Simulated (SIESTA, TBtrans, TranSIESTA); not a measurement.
# Transport through BN in line between two Pt chains

A study of how the conductance of BN in line between two Pt chains changes with the level of theory. The current runs along the third cell vector; the first and last atoms are layers of the leads.

Program: SIESTA 5.4.2, TranSIESTA 5.4.2 and TBtrans 5.4.2. Level of theory: PBE, numerical atomic orbitals (DZP), PseudoDojo norm-conserving files converted to PSML; other levels are named step by step, in the first sound run; inputs show where later runs differ. Results are calculated unless marked as measured.

### Step 1. The starting structure

The cell holds 14 atoms: 12 Pt, 1 B and 1 N. Its edges and angles: a = 9.000 Å, b = 9.000 Å, c = 31.425 Å, α = 90.0°, β = 90.0°, γ = 90.0°. Regions: left electrode layer, 4 atoms (4 Pt); scattering region, 6 atoms (4 Pt, 1 B and 1 N); right electrode layer, 4 atoms (4 Pt). Vacuum lies along a and b. The structure's axis is c.

Structure file:

```cif
data_structure
_symmetry_space_group_name_H-M 'P 1'
_symmetry_Int_Tables_number 1
_cell_length_a 9.0000
_cell_length_b 9.0000
_cell_length_c 31.4250
_cell_angle_alpha 90.000
_cell_angle_beta 90.000
_cell_angle_gamma 90.000
_cell_volume 2545.42
loop_
_atom_site_label
_atom_site_type_symbol
_atom_site_fract_x
_atom_site_fract_y
_atom_site_fract_z
_atom_site_occupancy
Pt1 Pt 0.50000 0.50000 0.03819 1
Pt2 Pt 0.50000 0.50000 0.11456 1
Pt3 Pt 0.50000 0.50000 0.19093 1
Pt4 Pt 0.50000 0.50000 0.26730 1
Pt5 Pt 0.50000 0.50000 0.34368 1
Pt6 Pt 0.50000 0.50000 0.42005 1
B7 B 0.50000 0.50000 0.48221 1
N8 N 0.50000 0.50000 0.52294 1
Pt9 Pt 0.50000 0.50000 0.57995 1
Pt10 Pt 0.50000 0.50000 0.65632 1
Pt11 Pt 0.50000 0.50000 0.73270 1
Pt12 Pt 0.50000 0.50000 0.80907 1
Pt13 Pt 0.50000 0.50000 0.88544 1
Pt14 Pt 0.50000 0.50000 0.96181 1
```

### Step 2. One principal layer of the lead

The half-infinite leads enter through self-energies, which come from the Hamiltonian of one bulk principal layer. This run also gives the lead's Fermi level, to which the junction is matched.

ELEC.fdf

```
SystemLabel ELEC
NumberOfAtoms 4
NumberOfSpecies 3
%block ChemicalSpeciesLabel
  1 78 Pt
  2 5 B
  3 7 N
%endblock ChemicalSpeciesLabel
LatticeConstant 1.0 Ang
%block LatticeVectors
  9.000000 0.000000 0.000000
  0.000000 9.000000 0.000000
  0.000000 0.000000 9.600000
%endblock LatticeVectors
AtomicCoordinatesFormat Ang
%block AtomicCoordinatesAndAtomicSpecies
  4.500000 4.500000 1.200000 1
  4.500000 4.500000 3.600000 1
  4.500000 4.500000 6.000000 1
  4.500000 4.500000 8.400000 1
%endblock AtomicCoordinatesAndAtomicSpecies
XC.Functional GGA
XC.Authors PBE
PAO.BasisSize DZP
PAO.EnergyShift 0.01 Ry
PAO.SplitNorm 0.15
Mesh.Cutoff 300 Ry
ElectronicTemperature 300 K
Spin non-polarized
MaxSCFIterations 200
SCF.MustConverge true
SCF.DM.Tolerance 0.0001
SCF.H.Tolerance 0.001 eV
SCF.Mixer.Method Pulay
SCF.Mixer.Weight 0.1
SCF.Mixer.History 10
WriteMullikenPop 1
%block kgrid.MonkhorstPack
  1 0 0 0.0
  0 1 0 0.0
  0 0 32 0.0
%endblock kgrid.MonkhorstPack
Diag.ParallelOverK true
TS.HS.Save true
```

Run with:

```sh
> OMP_NUM_THREADS=1 mpirun -n 2 siesta ELEC.fdf > dzp.lead.out
```

Output:

```text
[set-up: chosen lines alone; mixer, timer, moment and ruler lines and repeats of a warning are left out throughout]
                           *  WELCOME TO SIESTA  *
reinit: Reading from file ELEC.fdf
reinit: System Label: ELEC
Semicore shell(s) with  8 electrons included in the valence for Pt
%block PAO.Basis                 # Define Basis set
# WARNING: This information might be incomplete!
Pt                    5                    # Species label, number of l-shells
 n=5   0   1                         # n, l, Nzeta
   2.496
   1.000
 n=6   0   2                         # n, l, Nzeta
   6.393      4.658
   1.000      1.000
 n=5   1   1                         # n, l, Nzeta
   2.949
   1.000
 n=6   1   1                         # n, l, Nzeta
   6.393
   1.000
 n=5   2   2                         # n, l, Nzeta
   4.859      3.270
   1.000      1.000
B                     2                    # Species label, number of l-shells
 n=2   0   2                         # n, l, Nzeta
   5.254      3.670
   1.000      1.000
 n=2   1   2 P   1                   # n, l, Nzeta, Polarization, NzetaPol
   6.393      4.475
   1.000      1.000
N                     2                    # Species label, number of l-shells
 n=2   0   2                         # n, l, Nzeta
   3.944      2.617
   1.000      1.000
 n=2   1   2 P   1                   # n, l, Nzeta, Polarization, NzetaPol
   4.781      3.167
   1.000      1.000
%endblock PAO.Basis
siesta: System type = chain
initatomlists: Number of atoms, orbitals, and projectors:      4    76   128
redata: Spin configuration                          = none
redata: Mesh Cutoff                                 =   300.0000 Ry
redata: Max. number of SCF Iter                     =      200
Total number of electrons:    72.000000
siesta: k-grid: Number of k-points = 17
Attempting to read DM from file... Failed...
InitMesh: MESH = 96 x 96 x 108 = 995328
InitMesh: Mesh cutoff (required, used) =   300.000   314.456 Ry
[...]
iscf     Eharris(eV)        E_KS(eV)     FreeEng(eV)     dDmax    Ef(eV) dHmax(eV)
   scf:    1   -14132.247967   -14176.090556   -14176.102929  1.696860 -1.582071 17.333676
   scf:    2   -14193.560451   -14185.300977   -14185.312888  0.422734 -2.484288 12.521782
   scf:    3   -14199.364283   -14195.280868   -14195.293602  0.929639 -5.031446  0.633739
   scf:    4   -14194.998696   -14195.196903   -14195.210641  0.116628 -5.409321  1.305897
   scf:    5   -14195.354836   -14195.307029   -14195.320010  0.074716 -5.147998  0.053929
   scf:    6   -14195.301653   -14195.304766   -14195.317679  0.009261 -5.177463  0.193471
   scf:    7   -14195.307313   -14195.307150   -14195.320187  0.016472 -5.125247  0.034407
   scf:    8   -14195.307246   -14195.307204   -14195.320242  0.001101 -5.128727  0.017205
   scf:    9   -14195.307236   -14195.307225   -14195.320260  0.001209 -5.132864  0.000249
mix: Pulay -- inversion failed, > SVD [rank/size] 4 / 8
   scf:   10   -14195.307225   -14195.307225   -14195.320260  0.000015 -5.132910  0.000027
SCF Convergence by DM+H criterion
max |DM_out - DM_in|         :     0.0000151708
max |H_out - H_in|      (eV) :     0.0000274009
SCF cycle converged after 10 iterations
[...]
siesta: E_KS(eV) =           -14195.3072
[...]
Max    0.000000    constrained
[...]
siesta: Final energy (eV):
siesta:  Band Struct. =   -2453.604425
siesta:       Kinetic =    4072.750026
siesta:       Hartree =   10333.466822
siesta:         Edftu =       0.000000
siesta:       Eso     =       0.000000
siesta:    Ext. field =       0.000000
siesta:         Exch. =   -2427.946401
siesta:         Corr. =    -151.180755
siesta:     Bulk bias =       0.000000
siesta:   Exch.-corr. =   -2579.127156
siesta:  Ion-electron =  -25349.972848
siesta:       Ion-ion =    -672.424069
siesta:       Ekinion =       0.000000
siesta: D3 dispersion =       0.000000
siesta:         Total =  -14195.307225
siesta:         Fermi =      -5.132910
[...]
WARNING: BASIS_ENTHALPY and BASIS_HARRIS_ENTHALPY files are deprecated. They will be removed in future releases.
[...]
Mulliken Atomic Populations:
Atom #   charge [q] valence [e]  Species
     1     0.000000   18.000000  Pt
     2     0.000000   18.000000  Pt
     3    -0.000000   18.000000  Pt
     4    -0.000000   18.000000  Pt
--------------------
 Total    -0.000000
[...]
Job completed
Job completed
```

Wall time 6.5 s (2 MPI ranks of Arm Neoverse V2, shared host); peak memory 0.45 GiB.

This step gave:

- free energy: -14195.3203 eV
- Fermi energy: -5.133 eV
- orbitals: 76
- largest coupling past the next principal layer: 0 eV

SIESTA lists orbital radii in bohr. The longest on the lead's atoms, 6.39 bohr, is 3.38 Å, so two such orbitals overlap up to 6.77 Å; the nearest atoms of layers two apart are 12.00 Å apart. The projectors of the pseudopotentials let the Hamiltonian reach a little farther than the overlap.

The open system couples each principal layer to its neighbours alone. The stored Hamiltonian has no element past the next layer.

### Step 3. Self-consistent junction, 0 V, case PBE, DZP

This step: PBE, numerical atomic orbitals (DZP), PseudoDojo norm-conserving files converted to PSML; open system by non-equilibrium Green functions (TranSIESTA 5.4.2).

Now the junction itself. A periodic cycle gives a start, then the density is found from Green functions with open boundaries, summed on a complex contour that starts below the deepest valence shell.

DEV.fdf

```
SystemLabel DEV
NumberOfAtoms 14
NumberOfSpecies 3
%block ChemicalSpeciesLabel
  1 78 Pt
  2 5 B
  3 7 N
%endblock ChemicalSpeciesLabel
LatticeConstant 1.0 Ang
%block LatticeVectors
  9.000000 0.000000 0.000000
  0.000000 9.000000 0.000000
  0.000000 0.000000 31.425000
%endblock LatticeVectors
AtomicCoordinatesFormat Ang
%block AtomicCoordinatesAndAtomicSpecies
  4.500000 4.500000 1.200000 1
  4.500000 4.500000 3.600000 1
  4.500000 4.500000 6.000000 1
  4.500000 4.500000 8.400000 1
  4.500000 4.500000 10.800000 1
  4.500000 4.500000 13.200000 1
  4.500000 4.500000 15.153400 2
  4.500000 4.500000 16.433400 3
  4.500000 4.500000 18.225000 1
  4.500000 4.500000 20.625000 1
  4.500000 4.500000 23.025000 1
  4.500000 4.500000 25.425000 1
  4.500000 4.500000 27.825000 1
  4.500000 4.500000 30.225000 1
%endblock AtomicCoordinatesAndAtomicSpecies
XC.Functional GGA
XC.Authors PBE
PAO.BasisSize DZP
PAO.EnergyShift 0.01 Ry
PAO.SplitNorm 0.15
Mesh.Cutoff 300 Ry
ElectronicTemperature 300 K
Spin non-polarized
MaxSCFIterations 200
SCF.MustConverge true
SCF.DM.Tolerance 0.002
SCF.H.Tolerance 0.03 eV
TS.SCF.DM.Tolerance 0.0001
TS.SCF.H.Tolerance 2.205e-04 Ry
SCF.Mixer.Method Pulay
SCF.Mixer.Weight 0.1
SCF.Mixer.History 10
WriteMullikenPop 1
%block kgrid.MonkhorstPack
  1 0 0 0.0
  0 1 0 0.0
  0 0 5 0.0
%endblock kgrid.MonkhorstPack
%block TS.Elecs
  Left
  Right
%endblock TS.Elecs
%block TS.Elec.Left
  HS ELEC.TSHS
  chemical-potential Left
  semi-inf-direction -A3
  electrode-position 1
  bulk true
  Eta 0.0001 eV
  Out-of-core true
  tbt.Out-of-core false
%endblock TS.Elec.Left
%block TS.Elec.Right
  HS ELEC.TSHS
  chemical-potential Right
  semi-inf-direction +A3
  electrode-position end -1
  bulk true
  Eta 0.0001 eV
  Out-of-core true
  tbt.Out-of-core false
%endblock TS.Elec.Right
%block TS.ChemPots
  Left
  Right
%endblock TS.ChemPots
%block TS.ChemPot.Left
  mu V/2
  contour.eq
    begin
      C-Left
      T-Left
    end
%endblock TS.ChemPot.Left
%block TS.Contour.C-Left
  part circle
  from -120.0 eV + V/2 to -10 kT + V/2
  points 40
  method g-legendre
%endblock TS.Contour.C-Left
%block TS.Contour.T-Left
  part tail
  from prev to inf
  points 10
  method g-fermi
%endblock TS.Contour.T-Left
%block TS.ChemPot.Right
  mu -V/2
  contour.eq
    begin
      C-Right
      T-Right
    end
%endblock TS.ChemPot.Right
%block TS.Contour.C-Right
  part circle
  from -120.0 eV - V/2 to -10 kT - V/2
  points 40
  method g-legendre
%endblock TS.Contour.C-Right
%block TS.Contour.T-Right
  part tail
  from prev to inf
  points 10
  method g-fermi
%endblock TS.Contour.T-Right
TS.Elecs.Neglect.Principal true
TS.Contours.Eq.Pole 2.5 eV
%block TS.Contours.nEq
  neq
%endblock TS.Contours.nEq
%block TS.Contour.nEq.neq
  part line
  from -|V|/2 - 5 kT to |V|/2 + 5 kT
  delta 0.02 eV
  method mid-rule
%endblock TS.Contour.nEq.neq
SaveElectrostaticPotential true
DM.UseSaveDM true
SolutionMethod transiesta
TS.Voltage 0 eV
TS.SCF.dQ.Converge false
TS.Contours.nEq.Eta 0.005 eV
```

Run with:

```sh
> OMP_NUM_THREADS=1 mpirun -n 2 siesta DEV.fdf > dzp.scf0.out
```

Output:

```text
[set-up: chosen lines alone; mixer, timer, moment and ruler lines and repeats of a warning are left out throughout]
                           *  WELCOME TO SIESTA  *
reinit: Reading from file DEV.fdf
reinit: System Label: DEV
Semicore shell(s) with  8 electrons included in the valence for Pt
# WARNING: This information might be incomplete!
siesta: System type = chain
initatomlists: Number of atoms, orbitals, and projectors:     14   254   400
redata: Spin configuration                          = none
redata: Mesh Cutoff                                 =   300.0000 Ry
redata: Max. number of SCF Iter                     =      200
Total number of electrons:   224.000000
siesta: k-grid: Number of k-points = 3
ts: Voltage                                         =    0.0000 Volts
ts: Electronic temperature                          =  300.000000 K
ts: Solution method                                 =    BTD
ts:           >> Electrodes <<
ts: >> Left
ts:   Semi-infinite direction for electrode         = negative wrt. E3
ts:   Chemical shift                                =    0.000000 eV
ts:   Electronic temperature                        =  300.000000 K
ts:   Bulk H, S in electrode region                 =    T
ts: >> Right
ts:   Semi-infinite direction for electrode         = positive wrt. E3
ts:   Chemical shift                                =    0.000000 eV
ts:   Electronic temperature                        =  300.000000 K
ts:   Bulk H, S in electrode region                 =    T
ts:            >> Residual contour <<
ts:    Number of poles                              =   16
ts:          >> Equilibrium contour <<
 Left principal cell is perfect!
 Right principal cell is perfect!
Attempting to read DM, EDM from TSDE file... Failed...
Attempting to read DM from file... Failed...
transiesta: Initialization run using siesta
InitMesh: MESH = 96 x 96 x 360 = 3317760
InitMesh: Mesh cutoff (required, used) =   300.000   314.456 Ry
[...]
iscf     Eharris(eV)        E_KS(eV)     FreeEng(eV)     dDmax    Ef(eV) dHmax(eV)
   scf:    1   -42573.987660   -42830.244487   -42830.313897  1.937489 -1.738477 42.792694
   scf:    2   -41150.044587   -42377.554117   -42377.639475  2.541730 -1.254356167.768321
   scf:    3   -42941.440369   -42910.529087   -42910.546449  2.201906 -2.558444 26.123819
   scf:    4   -41985.405586   -42617.027358   -42617.060999  2.241489 -3.080329132.579200
   scf:    5   -42917.368459   -42876.093576   -42876.159807  1.909283 -4.109024 53.595226
   scf:    6   -42951.688958   -42923.219305   -42923.272961  0.647764 -4.149331 30.560832
   scf:    7   -42935.696602   -42939.845864   -42939.920676  0.613509 -4.857410 11.036631
   scf:    8   -42943.058925   -42945.200189   -42945.265675  0.401430 -5.140447  4.227764
   scf:    9   -42946.301429   -42945.975339   -42946.041821  0.052225 -5.153269  2.496421
   scf:   10   -42945.784862   -42945.979895   -42946.051386  0.050937 -5.153568  3.112780
   scf:   11   -42946.049747   -42946.168980   -42946.237199  0.062939 -5.156005  0.831930
   scf:   12   -42946.179402   -42946.197040   -42946.266899  0.020830 -5.156818  0.433775
   scf:   13   -42946.213121   -42946.209595   -42946.279838  0.020380 -5.156878  0.216170
   scf:   14   -42946.216377   -42946.213709   -42946.284048  0.007495 -5.153682  0.205424
   scf:   15   -42946.218052   -42946.217243   -42946.287883  0.014619 -5.158966  0.108103
   scf:   16   -42946.218047   -42946.217957   -42946.288657  0.003165 -5.160605  0.050891
   scf:   17   -42946.218498   -42946.218281   -42946.289005  0.001938 -5.163284  0.035739
   scf:   18   -42946.218630   -42946.218505   -42946.289273  0.003111 -5.166325  0.037241
   scf:   19   -42946.218582   -42946.218556   -42946.289333  0.001313 -5.166928  0.016907
SCF Convergence by DM+H criterion
max |DM_out - DM_in|         :     0.0013132793
max |H_out - H_in|      (eV) :     0.0169074336
SCF cycle converged after 19 iterations
[...]
*  WELCOME TO TRANSIESTA  *
[...]
transiesta: Charge distribution, target =    224.00000
Total charge                  [Q]  :    224.00000
Device                        [D]  :     79.26950
Left                          [E1] :    71.23847
Left                 / device [C1] :     0.75835
Right                         [E2] :    71.24363
Right                / device [C2] :     0.74366
Other                         [O]  :      0.74639
Excess charge                [dQ]  : -2.84217E-13
ts-q:         D        E1        C1        E2        C2         dQ
ts-q:    79.155    71.238     0.760    71.244     0.761 -0.956E-01
[...]
iscf     Eharris(eV)        E_KS(eV)     FreeEng(eV)     dDmax    Ef(eV) dHmax(eV)
ts-scf:    1   -52817.864504   -52817.916164   -52817.916164  0.049422 -5.166928  1.246813
ts-q:    79.883    71.238     0.764    71.244     0.752  0.627E+00
ts-scf:    2   -52822.497770   -52821.333183   -52821.333183  0.103955 -5.166928  5.672678
ts-q:    79.279    71.238     0.762    71.244     0.753  0.221E-01
ts-scf:    3   -52814.675736   -52818.362822   -52818.362822  0.085795 -5.166928  0.302481
ts-q:    79.285    71.238     0.762    71.244     0.751  0.269E-01
ts-scf:    4   -52818.317098   -52818.343425   -52818.343425  0.008007 -5.166928  0.188108
ts-q:    79.274    71.238     0.762    71.244     0.747  0.114E-01
ts-scf:    5   -52817.754648   -52818.049105   -52818.049105  0.003946 -5.166928  0.053745
ts-q:    79.272    71.238     0.762    71.244     0.744  0.634E-02
ts-scf:    6   -52817.795458   -52817.922239   -52817.922239  0.003124 -5.166928  0.024557
ts-q:    79.272    71.238     0.761    71.244     0.744  0.593E-02
ts-scf:    7   -52817.917600   -52817.919915   -52817.919915  0.000820 -5.166928  0.016218
ts-q:    79.272    71.238     0.761    71.244     0.744  0.625E-02
ts-scf:    8   -52817.944717   -52817.932327   -52817.932327  0.000878 -5.166928  0.009668
ts-q:    79.271    71.238     0.761    71.244     0.744  0.496E-02
ts-scf:    9   -52817.933231   -52817.932753   -52817.932753  0.000737 -5.166928  0.004750
ts-q:    79.271    71.238     0.761    71.244     0.745  0.548E-02
ts-scf:   10   -52817.966196   -52817.949487   -52817.949487  0.000461 -5.166928  0.005929
ts-q:    79.271    71.238     0.761    71.244     0.744  0.491E-02
ts-scf:   11   -52817.930850   -52817.940157   -52817.940157  0.000192 -5.166928  0.001856
ts-q:    79.271    71.238     0.761    71.244     0.744  0.509E-02
ts-scf:   12   -52817.947172   -52817.943669   -52817.943669  0.000107 -5.166928  0.000647
ts-q:    79.271    71.238     0.761    71.244     0.744  0.506E-02
ts-scf:   13   -52817.943494   -52817.943581   -52817.943581  0.000015 -5.166928  0.000411
SCF Convergence by DM+H criterion
max |DM_out - DM_in|         :     0.0000151348
max |H_out - H_in|      (eV) :     0.0004111595
     Q(TS) - Q(dev)          :     0.0050602279
SCF cycle converged after 13 iterations
[...]
siesta: E_KS(eV) =           -42946.2587
[...]
Max    3.993763    constrained
[...]
Max    3.993763    constrained
[...]
transiesta: Charge distribution, target =    224.00000
Total charge                  [Q]  :    224.00506
Device                        [D]  :     79.27100
Left                          [E1] :    71.23847
Left                 / device [C1] :     0.76115
Right                         [E2] :    71.24363
Right                / device [C2] :     0.74442
Other                         [O]  :      0.74639
Excess charge                [dQ]  :  5.06023E-03
[...]
siesta: Final energy (eV):
siesta:  Band Struct. =   -7465.851193
siesta:       Kinetic =   12458.468703
siesta:       Hartree =   31598.833293
siesta:         Edftu =       0.000000
siesta:       Eso     =       0.000000
siesta:    Ext. field =       0.000000
siesta:         Exch. =   -7388.767351
siesta:         Corr. =    -462.631089
siesta:     Bulk bias =       0.000000
siesta:   Exch.-corr. =   -7851.398440
siesta:  Ion-electron =  -77463.834363
siesta:       Ion-ion =   -1688.327908
siesta:       Ekinion =       0.000000
siesta: D3 dispersion =       0.000000
siesta:         Total =  -42946.258716
ts:         E-dN  =       0.000000
ts:     Band Stru =   -2564.793600
ts:       Kinetic =    4316.864755
ts:      Ion-elec =  -79193.915280
ts:         Total =  -52817.943581
siesta:         Fermi =      -5.166928
siesta: Atomic forces (eV/Ang):
siesta:      1    0.000000   -0.000000    0.106744
siesta:      2   -0.000000    0.000000    0.088607
siesta:      3   -0.000000   -0.000000    0.076716
siesta:      4   -0.000000    0.000000   -0.274912
siesta:      5   -0.000000    0.000000   -0.897573
siesta:      6    0.000000   -0.000000    1.089618
siesta:      7    0.000000   -0.000000   -3.993763
siesta:      8   -0.000000   -0.000000    2.150245
siesta:      9    0.000000   -0.000000    1.903407
siesta:     10    0.000000   -0.000000    0.205474
siesta:     11    0.000000   -0.000000   -0.298368
siesta:     12   -0.000000   -0.000000   -0.041735
siesta:     13   -0.000000   -0.000000    0.028840
siesta:     14   -0.000000   -0.000000   -0.147506
siesta: ----------------------------------------
siesta:    Tot   -0.000000   -0.000000   -0.004205
[...]
WARNING: BASIS_ENTHALPY and BASIS_HARRIS_ENTHALPY files are deprecated. They will be removed in future releases.
[...]
Mulliken Atomic Populations:
Atom #   charge [q] valence [e]  Species
     1    -0.006409   18.006409  Pt
     2     0.010561   17.989439  Pt
     3    -0.008468   18.008468  Pt
     4     0.012080   17.987920  Pt
     5     0.020750   17.979250  Pt
     6     0.149827   17.850173  Pt
     7    -0.526127    3.526127  B
     8     0.112602    4.887398  N
     9     0.263986   17.736014  Pt
    10    -0.044826   18.044826  Pt
    11     0.006439   17.993561  Pt
    12    -0.007202   18.007202  Pt
    13     0.009771   17.990229  Pt
    14     0.001956   17.998044  Pt
--------------------
 Total    -0.005060
[...]
dhscf: Vacuum level (max, mean) =    0.471087    0.237841 eV
[...]
Job completed
Job completed
```

Wall time 42 s (2 MPI ranks); peak memory 0.8 GiB.

Numbers from this step:

| Item | Value |
| --- | --- |
| orbitals | 254 |
| excess charge of the open region | 0.00506 e |

The open region is not held to a fixed charge; it ends 0.0051 electron over neutrality, which is small. The largest force on an atom between the electrode layers and over 3 Å from them is 4.0 eV/Å, so this geometry lies far from its minimum at this level.

(Continued in part 2 of 5.)

[Logs are printed without paths, hosts, clocks, repeated set-up lines and the standing remarks that a program may print on its own settings, such as how far it seeks lower states.]

[Hosts, paths, dates, database ids (printed as entryN), source tags and the programs' standing remarks are cut or masked in the printed files.]

[The hand estimate by Mott's formula is printed only where it lies within 25 % of the full integral.]
